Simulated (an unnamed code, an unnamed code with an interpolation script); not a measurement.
# From a coarse GW mesh to bands everywhere: KRb2BiF6 (Fm-3m)

Wanted: quasiparticle gap and band widths of KRb2BiF6 (Fm-3m) over the whole zone.

Main program and level: unnamed code; LDA, Wannier functions and G0W0, plane waves, PAW.

Most raw output is cut from this account.

### Step 1. Set-up

It takes space group Fm-3m (No. 225, cubic). The conventional cell has a = 9.369 Å, b = 9.369 Å, c = 9.369 Å, α = 90.00°, β = 90.00°, γ = 90.00°. Nearest to K lie 6 F at 2.48 Å. Nearest to Rb lie 12 F at 3.32 Å. Nearest to Bi lie 6 F at 2.20 Å. Nearest to F lie 1 Bi at 2.20 Å and 1 K at 2.48 Å and 4 Rb at 3.32 Å. Farther neighbours and most contacts between anions are not listed.

The cell and positions come from the Crystallography Open Database and are kept as given unless a step says otherwise. Spin-orbit coupling is left out unless a step names it.

### Step 2. LDA bands

The cheap functional maps the bands first; the places of the edges decide which points the dearer methods must see.

This step: DFT, LDA, plane waves, PAW; PAW set soft_1.

Input file input.yaml:

```yaml
crystal:
  lattice:
    - [0.0, 4.6845, 4.6845]
    - [4.6845, 0.0, 4.6845]
    - [4.6845, 4.6845, 0.0]
  atoms:
    - { symbol: K, position: [0.5, 0.5, 0.5] }
    - { symbol: Rb, position: [0.25, 0.25, 0.25] }
    - { symbol: Rb, position: [0.75, 0.75, 0.75] }
    - { symbol: Bi, position: [0.0, 0.0, 0.0] }
    - { symbol: F, position: [0.765, 0.235, 0.235] }
    - { symbol: F, position: [0.235, 0.765, 0.235] }
    - { symbol: F, position: [0.235, 0.765, 0.765] }
    - { symbol: F, position: [0.765, 0.235, 0.765] }
    - { symbol: F, position: [0.235, 0.235, 0.765] }
    - { symbol: F, position: [0.765, 0.765, 0.235] }
kpoints:
  mp_grid: { grid: [4, 4, 4] }
  band_path:
    path:
      - [[0.0, 0.0, 0.0], [0.5, 0.0, 0.5], [0.625, 0.25, 0.625]]
      - [[0.375, 0.375, 0.75], [0.0, 0.0, 0.0], [0.5, 0.5, 0.5], [0.5, 0.25, 0.75], [0.5, 0.0, 0.5]]
    npoints: 10
hamiltonian:
  xc: lda
  pseudopotentials: { kind: paw, paw: { folder: soft_1 }, xc_functional: pbe }
scf:
  occupations: { method: fermi_dirac, width: 0.02 }
  n_extra_bands: 109
output:
  eigenvalues: true
  forces: true
  stress: true
  fatbands: true
  write_density: true
  write_potential: true
  elf: true
  volumetric_format: npy
```

On the command line:

```bash
$ dft run input.yaml --threads 2 --pin off --max-ram 92160MiB --backend cuda --events-out ev --progress --plain --runs-dir out --devices 1 --max-vram 13GiB
```

Run time: 14 s. Hardware: 1 × NVIDIA H100 80GB HBM3 (shared by 6 runs) with 2 threads of AMD EPYC 7R13 (Zen 3), shared host; peak memory 1.1 GiB; 19 s of CPU time.

This step gave:

| Item | Value |
| --- | --- |
| pressure | -0.3315 GPa |
| filled bands | 42 |
| gap | 4.349 eV |
| valence top at | L |
| conduction bottom at | Γ |
| least direct gap | 4.571 eV |

The gap is indirect, with the least direct gap 0.22 eV higher.

Valence density in the ac plane of the conventional cell at fractional y = 0.000, with atoms of K and Bi and F within 0.2 Å of it. It is the smooth field of the valence electrons, not physical close to the nuclei.

Ten even steps from '_' (0 e/Å³) to '@' (12 e/Å³), each cell a mean:
```
++--..__..==##::______..::--::______..++**::____::==
::..________..__________....__________....________::
____________________________________________________
____________________________________________________
++::____________________....______________________--
@@--__________________..++##::__________________..##
==..__________________..**@@--____________________--
________________________::::..______________________
____________________________________________________
__________________________..________________________
::..________::::..____..----::______::--..________::
--::______..##%%::____::++**==..__..**@@==______..--
--::______..++**::____::==++--..__..==##::______..::
..__________....________::::..________..__________..
____________________________________________________
____________________________________________________
..______________________--++::____________________..
##::__________________..##@@--__________________..++
@@--____________________--==..__________________..**
::..______________________________________________::
____________________________________________________
..__________________________________________________
--::______::--..________::::..________::::..____..--
**==..__..**@@==______..----::______..##%%::____::++
```
Columns run along a (9.4 Å), rows up along c (9.4 Å), edges of the conventional cell, whose origin can differ from the input's. Atoms in or near the plane, at fractional coordinates: K at (0.50, 0.00), K at (0.00, 0.50), Bi at (0.00, 0.00), Bi at (0.50, 0.50), F at (0.24, 0.00), F at (0.74, 0.50), F at (0.77, 0.00), F at (0.27, 0.50), F at (0.00, 0.24), F at (0.50, 0.74), F at (0.50, 0.27), F at (0.00, 0.76).

Electrostatic potential energy in the ac plane of the conventional cell at fractional y = 0.000, with atoms of K and Bi and F within 0.2 Å of it. With pseudopotentials it is smooth inside the atoms' cores, unlike the true potential.

Values in eV, 13 rows by 16 columns, each cell a mean:
```
-42 -21   1 -20 -15   7   0 -26 -31  -7   7  -6 -24  -3 -11 -39
 -7   3   8   9   9   9   7   4   3   7   9   9   9   8   5  -4
-29   3   9   9   9   9   9  -6 -11   7   9   9   9   9   8 -21
-23   5   9   9   8   9   7 -28 -36   1   9   9   8   9   8 -16
  6   8   9   9   9   9   6  -2  -5   5   8   9   9   9   8   7
-21  -2   8   1 -11   2  -6 -32 -35 -14   4  -8  -4   8   2 -17
-41 -13   7 -18 -40 -11 -17 -44 -45 -29  -4 -36 -29   5  -4 -36
-12   2   8   6  -1   6  -2 -23 -26  -8   6   1   3   9   5  -9
  5   8   9   9   9   9   7  -5 -10   6   9   9   9   9   9   6
-32   2   9   9   8   9   7 -28 -37   1   9   9   8   9   8 -24
-20   5   9   9   9   9   9   2  -2   8   9   9   9   9   8 -13
-15  -1   7   7   8   9   6  -1  -3   5   8   9   7   8   2 -12
-44 -26  -2 -30 -24   6  -2 -32 -37 -11   7 -13 -34  -8 -15 -43
```
Columns run along a (9.4 Å; values clipped at the 3rd and 97th percentile), rows up along c (9.4 Å), edges of the conventional cell, whose origin can differ from the input's. Atoms in or near the plane, at fractional coordinates: K at (0.50, 0.00), K at (0.00, 0.50), Bi at (0.00, 0.00), Bi at (0.50, 0.50), F at (0.24, 0.00), F at (0.74, 0.50), F at (0.77, 0.00), F at (0.27, 0.50), F at (0.00, 0.24), F at (0.50, 0.74), F at (0.50, 0.27), F at (0.00, 0.76).

### Step 3. Wannier functions (Bi:6p F:2p Rb:5s) on 8×8×8

Localised functions give a small Hamiltonian that interpolates between mesh points at no cost.

This step: maximally localised Wannier functions, LDA, plane waves, PAW; PAW set soft_1.

input.yaml, the sections that differ from step 2:

```yaml
kpoints:
  mp_grid: { grid: [4, 4, 4] }
scf:
  occupations: { method: fixed }
  n_extra_bands: 109
output:
  wannier:
    kmesh: [8, 8, 8]
    projections:
      - { species: Bi, l: p, shell: 6 }
      - { species: F, l: p, shell: 2 }
      - { species: Rb, l: s, shell: 5 }
    minimise: true
    write_hr: true
    seedname: w
    conv_tol: 1.0e-06
    max_iter: 20000
    stability_check: false
    disentanglement:
      window: [-1.48, 12.62]
      frozen_window: [-1.48, 9.62]
      conv_tol: 1.0e-08
# crystal, hamiltonian: as in step 2
```

Wall time 31 s (1 × NVIDIA H100 80GB HBM3 (shared by 6 runs) with 2 threads); peak memory 2.5 GiB.

Numbers from this step:

```
gauge-invariant spread     : 42.89 Å²
diagonal spread            : 0.1027 Å²
off-diagonal spread        : 2.053 Å²
total spread               : 45.05 Å²
least projectability       : 0.4528
localisation steps         : 67
disentanglement steps      : 118
r.m.s. interpolation error : 5.19e-4 eV
r.m.s. error near the gap  : 0.001139 eV
```

Near the gap the model misses directly solved bands by 1.1 meV r.m.s. and by 12 meV at most in the window tested. This tests the starting bands, not the corrections carried with them.

Wannier functions, by row:

| function | x (Å) | y (Å) | z (Å) | spread (Å²) | nearest atom | distance (Å) |
| --- | --- | --- | --- | --- | --- | --- |
| 1 | 0 | 0 | 0 | 4.437 | Bi4 | 0 |
| 2 | 0 | 0 | 0 | 4.437 | Bi4 | 0 |
| 3 | 0 | 0 | 0 | 4.437 | Bi4 | 0 |
| 4 | 2.192 | 4.684 | 4.685 | 0.679 | F5 | 0.01 |
| 5 | 2.166 | 4.684 | 4.684 | 1.273 | F5 | 0.036 |
| 6 | 2.192 | 4.685 | 4.684 | 0.679 | F5 | 0.01 |
| 7 | 4.684 | 2.192 | 4.684 | 0.679 | F6 | 0.01 |
| 8 | 4.685 | 2.192 | 4.684 | 0.679 | F6 | 0.01 |
| 9 | 4.684 | 2.166 | 4.684 | 1.273 | F6 | 0.036 |
| 10 | 7.177 | 4.684 | 4.685 | 0.679 | F7 | 0.01 |
| 11 | 7.203 | 4.684 | 4.684 | 1.273 | F7 | 0.036 |
| 12 | 7.177 | 4.684 | 4.684 | 0.679 | F7 | 0.01 |
| 13 | 4.684 | 7.177 | 4.685 | 0.679 | F8 | 0.01 |
| 14 | 4.684 | 7.177 | 4.684 | 0.679 | F8 | 0.01 |
| 15 | 4.685 | 7.203 | 4.684 | 1.273 | F8 | 0.036 |
| 16 | 4.685 | 4.684 | 2.166 | 1.273 | F9 | 0.036 |
| 17 | 4.684 | 4.684 | 2.192 | 0.679 | F9 | 0.01 |
| 18 | 4.685 | 4.684 | 2.192 | 0.679 | F9 | 0.01 |
| 19 | 4.685 | 4.684 | 7.203 | 1.273 | F10 | 0.036 |
| 20 | 4.685 | 4.684 | 7.177 | 0.679 | F10 | 0.01 |
| 21 | 4.684 | 4.685 | 7.177 | 0.679 | F10 | 0.01 |
| 22 | 2.342 | 2.342 | 2.342 | 7.976 | Rb2 | 0 |
| 23 | 7.027 | 7.027 | 7.027 | 7.976 | Rb3 | 0 |

Frozen up to 6.35 eV; above it the model need not follow the bands. The electronic bands at the labelled points (eV, zero at the valence-band top):

| point | band 39 | band 40 | band 41 | band 42 | band 43 | band 44 | band 45 | band 46 |
| --- | --- | --- | --- | --- | --- | --- | --- | --- |
| Γ | -2.34 | -2.34 | -2.34 | -0.51 | 4.35 | 5.21 | 5.21 | 5.21 |
| halfway | -2.46 | -2.46 | -2.34 | -0.26 | 4.45 | 5.44 | 5.44 | 5.90 |
| X | -2.63 | -2.63 | -2.35 | -0.25 | 4.82 | 5.70 | 5.70 | 6.71 |
| halfway | -2.62 | -2.61 | -2.36 | -0.22 | 4.87 | 5.56 | 5.69 | 6.80 |
| U | -2.58 | -2.55 | -2.39 | -0.15 | 5.01 | 5.26 | 5.65 | 6.87 |
| jump to K | -2.58 | -2.55 | -2.39 | -0.15 | 5.01 | 5.26 | 5.65 | 6.87 |
| halfway | -2.44 | -2.42 | -2.39 | -0.18 | 4.49 | 5.37 | 5.39 | 5.88 |
| Γ | -2.34 | -2.34 | -2.34 | -0.51 | 4.35 | 5.21 | 5.21 | 5.21 |
| halfway | -2.40 | -2.40 | -2.38 | -0.24 | 4.42 | 5.34 | 5.34 | 5.63 |
| L | -2.46 | -2.46 | -2.44 | 0.00 | 4.57 | 5.48 | 5.48 | 5.96 |
| halfway | -2.54 | -2.46 | -2.45 | -0.07 | 4.82 | 5.29 | 5.55 | 6.55 |
| W | -2.64 | -2.45 | -2.45 | -0.14 | 5.20 | 5.20 | 5.49 | 7.20 |
| halfway | -2.63 | -2.56 | -2.37 | -0.19 | 4.93 | 5.53 | 5.59 | 6.90 |
| X | -2.63 | -2.63 | -2.35 | -0.25 | 4.82 | 5.70 | 5.70 | 6.71 |

The same for Kohn-Sham, solved directly:

| point | band 39 | band 40 | band 41 | band 42 | band 43 | band 44 | band 45 | band 46 |
| --- | --- | --- | --- | --- | --- | --- | --- | --- |
| Γ | -2.34 | -2.34 | -2.34 | -0.51 | 4.35 | 5.21 | 5.21 | 5.21 |
| X | -2.63 | -2.63 | -2.35 | -0.25 | 4.82 | 5.70 | 5.70 | 6.64 |
| U | -2.58 | -2.55 | -2.39 | -0.15 | 5.01 | 5.26 | 5.65 | 6.73 |
| K | -2.58 | -2.55 | -2.39 | -0.15 | 5.01 | 5.26 | 5.65 | 6.73 |
| Γ | -2.34 | -2.34 | -2.34 | -0.51 | 4.35 | 5.21 | 5.21 | 5.21 |
| L | -2.46 | -2.46 | -2.44 | 0.00 | 4.57 | 5.48 | 5.48 | 5.96 |
| W | -2.64 | -2.45 | -2.45 | -0.14 | 5.20 | 5.20 | 5.49 | 7.02 |
| X | -2.63 | -2.63 | -2.35 | -0.25 | 4.82 | 5.70 | 5.70 | 6.64 |

### Step 4. G0W0 at every point of the mesh: 4×4×4 mesh, 773 empty bands, screening to 140 eV, PAW set soft_1 files

G0W0 replaces the xc potential by the self-energy, built once from these orbitals. Only a window of levels is corrected, while the sums run over the empty bands that the input names.

This step: G0W0 on LDA, plane waves, PAW; PAW set soft_1.

input.yaml, the sections that differ from step 3:

```yaml
scf:
  occupations: { method: fixed }
gw:
  n_empty_bands: 773
  ecut_chi: 140.0
  qp_bands: [v18, c4]
  screening: { model: contour_deformation }
# crystal, kpoints, hamiltonian: as in step 3
# output: removed
```

The job ended after 69 s (1 × NVIDIA H100 80GB HBM3 (shared by 6 runs) with 2 threads; peak memory 2.2 GiB).

Numbers from this step:

| Quantity | Value |
| --- | --- |
| bands summed | 815 |
| RPA ε∞ on this mesh (eigenvalues) | 2.212, 2.212, 2.212 |
| plane waves in the screening matrix | 749 |
| q-points in the mesh | 64 |
| G0W0 gap on the mesh | 7.041 eV |
| k of the valence top | 0, 0, -0.5 |
| k of the conduction bottom | 0, 0, 0 |
| starting gap on the mesh | 4.349 eV |
| Z at the valence top | 0.7951 |
| Z at the conduction bottom | 0.8728 |
| least direct G0W0 gap on the computed points | 7.439 eV |

The gap on the mesh goes from 4.35 eV to 7.04 eV, a correction of +2.69 eV. Between the two edge states, bare exchange in place of the xc potential would open the gap by 9.04 eV, and correlation takes back 6.35 eV.

### Step 5. Interpolating the corrections

A script adds the corrections, carried to the Wannier functions and back, to the LDA levels, along the path and on a 9×9×9 mesh.

- G0W0 gap over the zone: 7.041 eV
- valence top at: L
- conduction bottom at: Γ
- starting gap over the zone: 4.349 eV
- least direct G0W0 gap: 7.410 eV
- G0W0 gap on the mesh: 7.041 eV
- valence width, start: 4.600 eV
- valence width, G0W0: 4.989 eV
- gap by a rigid shift: 7.041 eV

Levels solved directly plus the interpolated quasiparticle correction. Limits: finite bands, cutoff and mesh; no spin-orbit coupling. Quasiparticle bands along the path, in eV, zero at the valence-band top of each set:

```csv
point,band 39,band 40,band 41,band 42,band 43,band 44,band 45
Γ,-2.83,-2.83,-2.83,-0.56,7.04,8.24,8.24
halfway,-2.97,-2.97,-2.84,-0.28,7.27,8.50,8.50
X,-3.16,-3.16,-2.84,-0.26,7.74,8.82,8.82
halfway,-3.14,-3.14,-2.86,-0.22,7.80,8.63,8.81
U,-3.10,-3.07,-2.90,-0.15,7.97,8.26,8.78
jump to K,-3.10,-3.07,-2.90,-0.15,7.97,8.26,8.78
halfway,-2.94,-2.93,-2.90,-0.20,7.31,8.41,8.48
Γ,-2.83,-2.83,-2.83,-0.56,7.04,8.24,8.24
halfway,-2.90,-2.90,-2.88,-0.27,7.21,8.41,8.41
L,-2.95,-2.95,-2.95,0.00,7.44,8.59,8.59
halfway,-3.06,-2.96,-2.95,-0.07,7.74,8.30,8.65
W,-3.13,-2.96,-2.96,-0.14,8.19,8.19,8.56
halfway,-3.16,-3.08,-2.87,-0.20,7.86,8.60,8.69
X,-3.16,-3.16,-2.84,-0.26,7.74,8.82,8.82
```

The same for LDA:

```
point  band 39  band 40  band 41  band 42  band 43  band 44  band 45
    Γ    -2.34    -2.34    -2.34    -0.51     4.35     5.21     5.21
    X    -2.63    -2.63    -2.35    -0.25     4.82     5.70     5.70
    U    -2.58    -2.55    -2.39    -0.15     5.01     5.26     5.65
    K    -2.58    -2.55    -2.39    -0.15     5.01     5.26     5.65
    Γ    -2.34    -2.34    -2.34    -0.51     4.35     5.21     5.21
    L    -2.46    -2.46    -2.44     0.00     4.57     5.48     5.48
    W    -2.64    -2.45    -2.45    -0.14     5.20     5.20     5.49
    X    -2.63    -2.63    -2.35    -0.25     4.82     5.70     5.70
```

Minima of the lowest conduction band, from levels solved directly at the displaced points, plus the interpolated correction; masses are left empty at degenerate points, on flat bands and where the interpolated correction rules the curvature; G0W0 masses are rough. Conduction valleys, by row:

```csv
point,k (reciprocal lattice),valleys in the zone,G0W0 level above the valence top (eV),LDA level above the valence top (eV),G0W0 principal masses (m_e),LDA principal masses (m_e)
Γ,0.000 0.000 0.000,1,7.041,4.349,-,7.148 7.148 7.148
```

(Part 1 of 2 ends here.)

[Paths, hosts, dates, memory and timing lines, banners, echoed tables and standing remarks are left out of the program output.]

[Logs are printed without paths, hosts, clocks, repeated set-up lines and the standing remarks that a program may print on its own settings, such as how far it seeks lower states.]

[Runs of the session that timed out or met a known fault of the program may be left out.]

[Hosts, paths, dates, database ids (printed as entryN), source tags and the programs' standing remarks are cut or masked in the printed files.]
